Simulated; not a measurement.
# Magnetoresistance across the layers: Cu(100) / 2 Ni(100) / 7 Cu(100) / 2 Ni(100) / Cu(100)

Aim: conductance with parallel and antiparallel films against the spacer's thickness, first Cu(100) / 2 Ni(100) / 7 Cu(100) / 2 Ni(100) / Cu(100).

Method: plane-wave DFT, PBE, PAW files, collinear spin; ballistic transport by layer matching (Landauer), zero bias; PAW set soft_1.

Most raw output is cut from this account.

## Step 1: The starting structure

The cell holds 22 atoms: 18 Cu and 4 Ni. Its edges and angles: a = 2.556 Å, b = 2.556 Å, c = 39.232 Å, α = 90.0°, β = 90.0°, γ = 90.0°. It derives from Cu and Ni. Regions: lead, 11 atoms (11 Cu); films, 11 atoms (4 Ni and 7 Cu). The structure is stacked along c, and the current runs across the ab planes.

## Step 2: Parallel, 7-layer spacer

Two magnetic films with parallel starting moments sit in the lead. A narrow smearing and a dense mesh are used since the coupling energy is a small difference of large numbers. Energies from -0.27 to 0.27 eV in steps of 0.036 eV cover the slope of the Fermi function at 300 K, so the program can form a conductance.

Contents of input.yaml:

```yaml
crystal:
  lattice:
    - [2.5561627297, 0.0, 0.0]
    - [0.0, 2.5561627297, 0.0]
    - [0.0, 0.0, 39.2324172907]
  atoms:
    - { symbol: Cu, position: [0.0, 0.0, 0.0230355421] }
    - { symbol: Cu, position: [0.5, 0.5, 0.0691066263] }
    - { symbol: Cu, position: [0.0, 0.0, 0.1151777105] }
    - { symbol: Cu, position: [0.5, 0.5, 0.1612487947] }
    - { symbol: Cu, position: [0.0, 0.0, 0.2073198789] }
    - { symbol: Ni, position: [0.5, 0.5, 0.2516954815], spin: 1.0 }
    - { symbol: Ni, position: [0.0, 0.0, 0.2943756027], spin: 1.0 }
    - { symbol: Cu, position: [0.5, 0.5, 0.3387512053] }
    - { symbol: Cu, position: [0.0, 0.0, 0.3848222895] }
    - { symbol: Cu, position: [0.5, 0.5, 0.4308933737] }
    - { symbol: Cu, position: [0.0, 0.0, 0.4769644579] }
    - { symbol: Cu, position: [0.5, 0.5, 0.5230355421] }
    - { symbol: Cu, position: [0.0, 0.0, 0.5691066263] }
    - { symbol: Cu, position: [0.5, 0.5, 0.6151777105] }
    - { symbol: Ni, position: [0.0, 0.0, 0.6595533131], spin: 1.0 }
    - { symbol: Ni, position: [0.5, 0.5, 0.7022334343], spin: 1.0 }
    - { symbol: Cu, position: [0.0, 0.0, 0.746609037] }
    - { symbol: Cu, position: [0.5, 0.5, 0.7926801211] }
    - { symbol: Cu, position: [0.0, 0.0, 0.8387512053] }
    - { symbol: Cu, position: [0.5, 0.5, 0.8848222895] }
    - { symbol: Cu, position: [0.0, 0.0, 0.9308933737] }
    - { symbol: Cu, position: [0.5, 0.5, 0.9769644579] }
magnetization:
  spin_polarized: true
kpoints:
  mp_grid: { grid: [16, 16, 1] }
hamiltonian:
  xc: pbe
  pseudopotentials: { kind: paw, paw: { folder: soft_1 } }
scf:
  occupations: { method: fermi_dirac, width: 0.05 }
output:
  transmission:
    leads: [[0, 1]]
    kmesh: [24, 24]
    e_range: [-0.27, 0.27]
    de: 0.036
  write_potential: true
  write_density: true
  volumetric_format: npy
```

Launch:

```sh
> dft run input.yaml --threads 8 --pin off --max-ram 15360MiB --backend cpu --events-out ev --progress --plain --runs-dir out
```

Elapsed: 8.2 min, on 8 threads of Arm Neoverse N1, shared host; peak memory 5.4 GiB.

Numbers from this step:

| Quantity | Value |
| --- | --- |
| free energy | -142612.0904 eV |
| energy at zero smearing | -142612.0298 eV |
| Fermi energy | 16.56 eV |
| magnetization | 1.591 μB |
| absolute magnetization | 1.936 μB |
| cell area | 6.534 Å² |
| step of the lead's potential | 0.8 meV |
| ballistic conductance of the lead | 1.08e15 S/m² |
| estimated errors of the lead's conductance | 0, 4.5, 0 % (band edges, k-mesh, distance from neutral) |
| lead conductance per cell | 0.9132 G₀ |
| conductance of the junction | 7.39e14 S/m² |
| junction conductance per cell | 0.6236 G₀ |
| estimated errors of the junction's conductance | 0.3, 0, 4.6, 0.2, 0.3 % (energy step, band edges, k-mesh, leads' steps, distance from neutral) |
| area resistance that the stack adds (contact term taken off, spin by spin) | 0.3119 fΩ m² |

Per spin. Table of transmission, zone mean by energy, zero at the Fermi level:

| energy (eV) | T up | T down |
| --- | --- | --- |
| -0.270 | 0.689 | 0.444 |
| -0.234 | 0.685 | 0.467 |
| -0.198 | 0.688 | 0.437 |
| -0.162 | 0.704 | 0.486 |
| -0.126 | 0.720 | 0.516 |
| -0.090 | 0.742 | 0.471 |
| -0.054 | 0.743 | 0.465 |
| -0.018 | 0.751 | 0.445 |
| 0.018 | 0.758 | 0.526 |
| 0.054 | 0.765 | 0.527 |
| 0.090 | 0.779 | 0.574 |
| 0.126 | 0.789 | 0.631 |
| 0.162 | 0.786 | 0.649 |
| 0.198 | 0.787 | 0.647 |
| 0.234 | 0.777 | 0.668 |
| 0.270 | 0.786 | 0.681 |

Per spin. Table of open channels, zone mean, lead up = lead down by energy, zero at the Fermi level:

| energy (eV) | open channels, zone mean, lead up = lead down |
| --- | --- |
| -0.270 | 0.877 |
| -0.234 | 0.863 |
| -0.198 | 0.863 |
| -0.162 | 0.891 |
| -0.126 | 0.898 |
| -0.090 | 0.898 |
| -0.054 | 0.911 |
| -0.018 | 0.911 |
| 0.018 | 0.911 |
| 0.054 | 0.925 |
| 0.090 | 0.939 |
| 0.126 | 0.939 |
| 0.162 | 0.939 |
| 0.198 | 0.939 |
| 0.234 | 0.939 |
| 0.270 | 0.939 |

Transmission over k1 and k2. At -0.0180 eV from the Fermi level (the log's summary may quote the solved energy on the other side of it), spin up.

Values, 12 rows by 16 columns, each cell a mean:
```
0.00 0.06 0.39 0.40 0.28 0.22 0.53 0.99 0.92 0.99 0.26 0.27 0.30 0.44 0.26 0.03
0.00 0.55 0.99 0.98 0.99 1.00 1.00 0.99 0.99 0.99 1.00 0.99 0.99 0.98 0.93 0.28
0.00 0.43 0.99 0.98 0.99 1.00 1.00 1.00 1.00 1.00 1.00 1.00 0.99 0.98 0.88 0.22
0.00 0.33 1.00 1.00 1.00 1.00 0.99 0.98 0.98 0.98 1.00 1.00 1.00 0.99 0.83 0.16
0.17 0.69 1.00 1.00 1.00 0.99 0.99 0.97 0.96 0.98 0.99 0.99 1.00 1.00 0.93 0.60
0.30 0.95 0.99 1.00 0.99 0.98 0.97 0.93 0.95 0.92 0.99 0.98 1.00 1.00 0.98 0.93
0.33 0.99 0.99 1.00 0.99 0.98 0.98 0.94 0.93 0.95 0.99 0.98 1.00 0.99 0.99 0.99
0.01 0.31 1.00 1.00 1.00 1.00 0.99 0.99 0.99 0.99 0.99 1.00 1.00 1.00 0.82 0.16
0.00 0.39 0.99 0.99 1.00 1.00 1.00 0.99 0.98 0.99 1.00 1.00 0.99 0.99 0.86 0.19
0.00 0.56 0.98 0.97 0.99 1.00 1.00 1.00 1.00 0.99 1.00 0.99 0.98 0.97 0.94 0.28
0.00 0.29 0.89 0.89 0.78 0.72 0.86 0.99 0.98 0.99 0.75 0.76 0.80 0.93 0.72 0.15
0.00 0.00 0.00 0.00 0.00 0.00 0.17 0.50 0.44 0.49 0.01 0.00 0.00 0.00 0.00 0.00
```
Columns: k1 (b1) from -0.5 to 0.458; rows upwards: k2 (b2) from -0.5 to 0.458.

Open channels over k1 and k2. At -0.0180 eV from the Fermi level (the log's summary may quote the solved energy on the other side of it), spin up.

Ten even steps from '_' (0.00) to '@' (2.00):
```
________++++++++++++++++++++++++++++++++++______
____++++++++++++++++++++++++++++++++++++++++++__
____++++++++++++++++++++++++++++++++++++++++++__
__++++++++++++++++++++++++++++++++++++++++++++++
__++++++++++++++++++++++++++++++++++++++++++++++
__++++++++++++++++++++++++++++++++++++++++++++++
__++++++++++++++++++++++++++++++++++++++++++++++
@@++++++++++++++++++++++++++++++++++++++++++++++
@@++++++++++++++++++++++++++++++++++++++++++++++
__++++++++++++++++++++++++++++++++++++++++++++++
__++++++++++++++++++++++++++++++++++++++++++++++
__++++++++++++++++++++++++++++++++++++++++++++++
__++++++++++++++++++++++++++++++++++++++++++++++
__++++++++++++++++++++++++++++++++++++++++++++++
@@++++++++++++++++++++++++++++++++++++++++++++++
@@++++++++++++++++++++++++++++++++++++++++++++++
__++++++++++++++++++++++++++++++++++++++++++++++
__++++++++++++++++++++++++++++++++++++++++++++++
__++++++++++++++++++++++++++++++++++++++++++++++
__++++++++++++++++++++++++++++++++++++++++++++++
____++++++++++++++++++++++++++++++++++++++++++__
____++++++++++++++++++++++++++++++++++++++++++__
________++++++++++++++++++++++++++++++++++______
________________@@@@__________@@@@______________
```
Columns: k1 (b1) from -0.5 to 0.458; rows upwards: k2 (b2) from -0.5 to 0.458.

The lead's potential steps by 0.8 meV from period to period, small in itself. The program estimates the junction's conductance to 4.6 % from the k-mesh, 0.3 % from the leads' distance from neutral and 0.2 % from their steps.

By hand: 1/G − 1/G_lead = 1/0.7395 − 1/1.083 = 0.429 fΩ m² with G in 10¹⁵ S/m²; the program, which takes the two spins apart, gives 0.312.

## Step 3: Antiparallel, 7-layer spacer, alignment antiparallel

The second film's moments are reversed.

Edit input.yaml of step 2 so:

```diff
@@ -20,4 +20,4 @@
     - { symbol: Cu, position: [0.5, 0.5, 0.6151777105] }
-    - { symbol: Ni, position: [0.0, 0.0, 0.6595533131], spin: 1.0 }
-    - { symbol: Ni, position: [0.5, 0.5, 0.7022334343], spin: 1.0 }
+    - { symbol: Ni, position: [0.0, 0.0, 0.6595533131], spin: -1.0 }
+    - { symbol: Ni, position: [0.5, 0.5, 0.7022334343], spin: -1.0 }
     - { symbol: Cu, position: [0.0, 0.0, 0.746609037] }
@@ -46 +46,2 @@
   volumetric_format: npy
+  elf: true
```

The job ended after 14 min (8 threads; peak memory 5.5 GiB; 1.8 h of CPU time).

Numbers from this step:

- free energy: -142612.0914 eV
- energy at zero smearing: -142612.0319 eV
- absolute magnetization: 1.922 μB
- step of the lead's potential: 0.6 meV
- lead conductance per cell: 0.9135 G₀
- conductance of the junction: 6.49e14 S/m²
- junction conductance per cell: 0.5470 G₀
- estimated errors of the junction's conductance: 0.5, 0, 5.8, 0.6, 0.2 % (energy step, band edges, k-mesh, leads' steps, distance from neutral)
- area resistance that the stack adds (contact term taken off, spin by spin): 0.6183 fΩ m²

Per spin. The transmission, zone mean, T up = T down by energy, zero at the Fermi level:

| energy (eV) | transmission, zone mean, T up = T down |
| --- | --- |
| -0.270 | 0.484 |
| -0.234 | 0.479 |
| -0.198 | 0.481 |
| -0.162 | 0.521 |
| -0.126 | 0.555 |
| -0.090 | 0.558 |
| -0.054 | 0.531 |
| -0.018 | 0.516 |
| 0.018 | 0.565 |
| 0.054 | 0.580 |
| 0.090 | 0.622 |
| 0.126 | 0.659 |
| 0.162 | 0.671 |
| 0.198 | 0.681 |
| 0.234 | 0.693 |
| 0.270 | 0.706 |

Transmission over k1 and k2. At -0.0180 eV from the Fermi level (the log's summary may quote the solved energy on the other side of it), spin up.

Values, 12 rows by 16 columns, each cell a mean:
```
0.000 0.059 0.392 0.576 0.109 0.097 0.327 0.668 0.782 0.543 0.214 0.113 0.319 0.392 0.353 0.029
0.001 0.461 0.885 0.728 0.253 0.268 0.436 0.824 0.752 0.759 0.292 0.273 0.377 0.805 0.821 0.231
0.158 0.414 0.492 0.751 0.978 0.834 0.194 0.753 0.972 0.533 0.342 0.911 0.973 0.529 0.517 0.444
0.000 0.140 0.334 0.588 0.929 0.981 0.539 0.840 0.947 0.685 0.690 0.981 0.882 0.333 0.378 0.070
0.043 0.424 0.588 0.222 0.268 0.604 0.808 0.661 0.756 0.734 0.785 0.469 0.227 0.230 0.700 0.275
0.281 0.765 0.732 0.965 0.968 0.958 0.800 0.605 0.770 0.531 0.966 0.960 0.972 0.957 0.657 0.804
0.160 0.648 0.810 0.657 0.695 0.766 0.733 0.494 0.609 0.542 0.794 0.758 0.651 0.695 0.810 0.563
0.016 0.226 0.367 0.302 0.494 0.827 0.836 0.856 0.955 0.722 0.958 0.698 0.449 0.170 0.461 0.135
0.000 0.151 0.331 0.671 0.984 0.925 0.235 0.801 0.960 0.617 0.387 0.959 0.980 0.358 0.391 0.076
0.159 0.487 0.758 0.786 0.508 0.437 0.179 0.779 0.953 0.574 0.185 0.485 0.592 0.789 0.659 0.481
0.000 0.382 0.850 0.622 0.345 0.326 0.626 0.789 0.637 0.791 0.464 0.345 0.435 0.612 0.840 0.191
0.000 0.000 0.001 0.317 0.000 0.001 0.057 0.292 0.430 0.188 0.030 0.000 0.158 0.159 0.000 0.000
```
Columns: k1 (b1) from -0.5 to 0.458; rows upwards: k2 (b2) from -0.5 to 0.458.

Transmission over k1 and k2. At -0.0180 eV from the Fermi level (the log's summary may quote the solved energy on the other side of it), spin down.

Ten even steps from '_' (0.000) to '@' (0.999):
```
__________@@________..##%%##..________@@________
____..@@==++..::..==**##**##**==..::..++==@@..__
____@@@@##**======**@@##==##@@**======**##@@@@__
____==##@@**________==@@@@@@==________**@@##==__
__@@++****@@@@@@##..::@@@@@@::..##@@@@@@****++@@
____..==__@@@@@@%%..--@@@@@@--..%%@@@@@@__==..__
____::==__@@@@@@@@..++@@@@@@++..@@@@@@@@__==::__
____..==__##%%@@@@@@++@@@@@@++@@@@@@%%##__==..__
____==**__......@@@@**@@@@@@**@@@@......__**==__
__..**@@==::--++++**@@..##..@@**++++--::==@@**..
__######@@@@@@@@@@@@..##**##..@@@@@@@@@@@@######
__%%**==@@@@@@@@@@@@##**@@**##@@@@@@@@@@@@==**%%
__######@@@@@@@@@@@@..##**##..@@@@@@@@@@@@######
__..**@@==::--++++**@@..##..@@**++++--::==@@**..
____==**__......@@@@**@@@@@@**@@@@......__**==__
____..==__##%%@@@@@@++@@@@@@++@@@@@@%%##__==..__
____::==__@@@@@@@@..++@@@@@@++..@@@@@@@@__==::__
____..==__@@@@@@%%..--@@@@@@--..%%@@@@@@__==..__
__@@++****@@@@@@##..::@@@@@@::..##@@@@@@****++@@
____==##@@**________==@@@@@@==________**@@##==__
____@@@@##**======**@@##==##@@**======**##@@@@__
____..@@==++..::..==**##**##**==..::..++==@@..__
__________@@________..##%%##..________@@________
________________________________________________
```
Columns: k1 (b1) from -0.5 to 0.458; rows upwards: k2 (b2) from -0.5 to 0.458.

Spin density in the ca plane at fractional y = 0.000, with atoms of Cu and Ni within 0.2 Å of it.

Ten even steps from '0' (0.0 e/Å³) to '9' (1.4 e/Å³), each cell a mean:
```
00000000000000000000000000002620000000000000
00000000000000000000000000000100000000000000
00000000000000000000000000000000000000000000
00000000000000000000000000000000000000000000
00000000000000000000000000000000000000000000
00000000000000000000000000000000000000000000
00000000000000000000000000001310000000000000
00000000000000000000000000004930000000000000
```
Columns run along c (16.0 Å, from fractional 0.03 to 0.43 of the cell), rows up along a (2.6 Å). Atoms in or near the plane, at fractional coordinates: Cu at (0.12, 0.00), Cu at (0.21, 0.00), Ni at (0.29, 0.00), Cu at (0.38, 0.00).

Valence density in the ca plane at fractional y = 0.000, with atoms of Cu and Ni within 0.2 Å of it. It is the smooth field of the valence electrons, not physical close to the nuclei.

Values in e/Å³, 5 rows by 16 columns, each cell a mean:
```
 9  0  0 15  1  0  2 14  0  0 13  2  0  2 14  0
 1  0  0  1  0  0  0  1  0  0  1  0  0  0  1  0
 0  0  0  0  0  0  0  0  0  0  0  0  0  0  0  0
 2  0  0  3  1  0  1  3  0  0  3  1  0  1  3  0
16  0  0 29  2  0  4 28  0  0 25  3  0  4 28  0
```
Columns run along c (16.0 Å, from fractional 0.03 to 0.43 of the cell), rows up along a (2.6 Å). Atoms in or near the plane, at fractional coordinates: Cu at (0.12, 0.00), Cu at (0.21, 0.00), Ni at (0.29, 0.00), Cu at (0.38, 0.00).

ELF in the ca plane at fractional y = 0.000, with atoms of Cu and Ni within 0.2 Å of it. It is the smooth field of the valence electrons, not physical close to the nuclei.

Ten even steps from '0' (0.15) to '9' (0.91), each cell a mean:
```
10002400011000240001100288200110014100111001
11000000111100000011110022001110000000111000
11100001111110000111111000011111000001111100
01110011110111001111012111121112110111101110
11110001111110000111111000011111100011101110
11000000111100000011110000001111000001111100
11001200011100120001110166101110002000111000
10004710011000470001100399300110037200110003
```
Columns run along c (16.0 Å, from fractional 0.43 to 0.84 of the cell), rows up along a (2.6 Å). Atoms in or near the plane, at fractional coordinates: Cu at (0.48, 0.00), Cu at (0.57, 0.00), Ni at (0.66, 0.00), Cu at (0.75, 0.00), Cu at (0.84, 0.00).

The conductance of the junction is 6.5e14 S/m², 12 % under the 7.4e14 S/m² of the last finished run.

## Step 4: Magnetoresistance, 7-layer spacer

This step: plane-wave DFT, PBE, PAW files, collinear spin; ballistic transport by layer matching (Landauer), zero bias; (parallel - antiparallel) / antiparallel conductance; PAW set soft_1.

Numbers from this step:

```yaml
parallel: 7.39e14
antiparallel: 6.49e14
magnetoresistance: 14.00 %
```

Parallel films pass 0.739 and antiparallel ones 0.649×10¹⁵ S/m², a magnetoresistance of 14 %: one spin passes both films easily only when they are parallel.

## Step 5: Coupling energy, 7-layer spacer

This step: plane-wave DFT, PBE, PAW files, collinear spin; ballistic transport by layer matching (Landauer), zero bias; (E parallel - E antiparallel) / 2A, printed in mJ/m^2; PAW set soft_1.

This step gave:

```
E parallel less E antiparallel : 0.002086 eV
coupling of the two films      : 2.557 mJ/m²
```

The antiparallel state lies lower, by 2.1 meV per cell.

## Step 6: Parallel, 8-layer spacer, spacer layers 8

The spacer grows to 8 layers, parallel moments first.

This step: plane-wave DFT, PBE, PAW files, collinear spin; ballistic transport by layer matching (Landauer), zero bias; PAW set soft_1.

System of this step: Cu(100) / 2 Ni(100) / 8 Cu(100) / 2 Ni(100) / Cu(100). The cell holds 22 atoms: 18 Cu and 4 Ni. Cell: a = 2.556 Å, b = 2.556 Å, c = 39.232 Å, α = 90.0°, β = 90.0°, γ = 90.0°. It derives from Cu and Ni. Regions: lead, 10 atoms (10 Cu); films, 12 atoms (4 Ni and 8 Cu). The structure is stacked along c, and the current runs across the ab planes.

Edit input.yaml of step 3 so:

```diff
@@ -20,5 +20,5 @@
     - { symbol: Cu, position: [0.5, 0.5, 0.6151777105] }
-    - { symbol: Ni, position: [0.0, 0.0, 0.6595533131], spin: -1.0 }
-    - { symbol: Ni, position: [0.5, 0.5, 0.7022334343], spin: -1.0 }
-    - { symbol: Cu, position: [0.0, 0.0, 0.746609037] }
+    - { symbol: Cu, position: [0.0, 0.0, 0.6612487947] }
+    - { symbol: Ni, position: [0.5, 0.5, 0.7056243973], spin: 1.0 }
+    - { symbol: Ni, position: [0.0, 0.0, 0.7483045185], spin: 1.0 }
     - { symbol: Cu, position: [0.5, 0.5, 0.7926801211] }
@@ -46,2 +46 @@
   volumetric_format: npy
-  elf: true
```

It took 7.7 min on 8 threads; peak memory 5.4 GiB.

This step gave:

- free energy: -142612.0911 eV
- energy at zero smearing: -142612.0313 eV
- magnetization: 1.636 μB
- absolute magnetization: 1.975 μB
- step of the lead's potential: 3.1 meV
- conductance of the junction: 7.40e14 S/m²
- junction conductance per cell: 0.6241 G₀
- estimated errors of the junction's conductance: 0.3, 0, 4.2, 2.1, 0.2 % (energy step, band edges, k-mesh, leads' steps, distance from neutral)
- area resistance that the stack adds (contact term taken off, spin by spin): 0.3034 fΩ m²

Per spin. Table of transmission, zone mean by energy, zero at the Fermi level:

| energy (eV) | T up | T down |
| --- | --- | --- |
| -0.270 | 0.689 | 0.418 |
| -0.234 | 0.706 | 0.415 |
| -0.198 | 0.724 | 0.436 |
| -0.162 | 0.694 | 0.466 |
| -0.126 | 0.705 | 0.495 |
| -0.090 | 0.724 | 0.516 |
| -0.054 | 0.744 | 0.471 |
| -0.018 | 0.755 | 0.454 |
| 0.018 | 0.763 | 0.500 |
| 0.054 | 0.778 | 0.533 |
| 0.090 | 0.787 | 0.589 |
| 0.126 | 0.781 | 0.652 |
| 0.162 | 0.785 | 0.632 |
| 0.198 | 0.780 | 0.661 |
| 0.234 | 0.783 | 0.682 |
| 0.270 | 0.805 | 0.683 |

The conductance of the junction is 7.4e14 S/m², 14 % over the 6.5e14 S/m² of the last finished run.

(Part 1 of 2 ends here.)

[Logs are printed without paths, hosts, clocks, repeated set-up lines and the standing remarks that a program may print on its own settings, such as how far it seeks lower states.]

[Hosts, paths, dates, database ids (printed as entryN), source tags and the programs' standing remarks are cut or masked in the printed files.]
